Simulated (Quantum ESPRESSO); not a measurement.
# Voltage at the next charge: 1T-TiSSe, 1 layer against an electrode

How the rows were computed: Quantum ESPRESSO 7.5, PBE, GBRV ultrasoft; ESM with bc3, a metal electrode 7.15 Å above the top atoms; cell area 10.471 Å²; ions fixed. V is the potential energy of an electron at the electrode over the slab's Fermi level, divided by e, so that it equals the work function at zero charge; positive charge removes electrons.

```tsv
charge (e a cell)	V (V)
0	5.480
0.0157	7.178
0.0314	8.891
```

To predict: What is V at a charge of 0.0627 e, and what capacitance do the rows imply?

**Fit.** The last two rows give dV/dq = (8.891 − 7.178)/(0.0314 − 0.0157) = 109.1 V/e, so C = 1602/(10.471 × 109.1) = 1.40 µF/cm², an effective gap of 8.854/1.40 = 6.31 Å. At constant C, V = 8.891 + 109.1 × 0.0313 = 12.31 V.

**Check.** V = 12.363 V; the estimate misses by −0.06 V, 1.6 % of the step. Over the three intervals C goes 1.41, 1.40 and 1.38 µF/cm².

Caveats: Vacuum fills the gap; a dielectric or electrolyte would change C. The slab is thin.

Wall times in the study that this comes from, which may hold more runs than are used here (Quantum ESPRESSO's pw.x, SCF, PBE, TiSeS, 3 atoms, k-mesh 30×30×1, cutoff 40 Ry): 4 runs, 2.3 to 2.9 min each, on 4 MPI ranks of Arm Neoverse V2, shared host.

[Logs are printed without paths, hosts, clocks, repeated set-up lines and the standing remarks that a program may print on its own settings, such as how far it seeks lower states.]
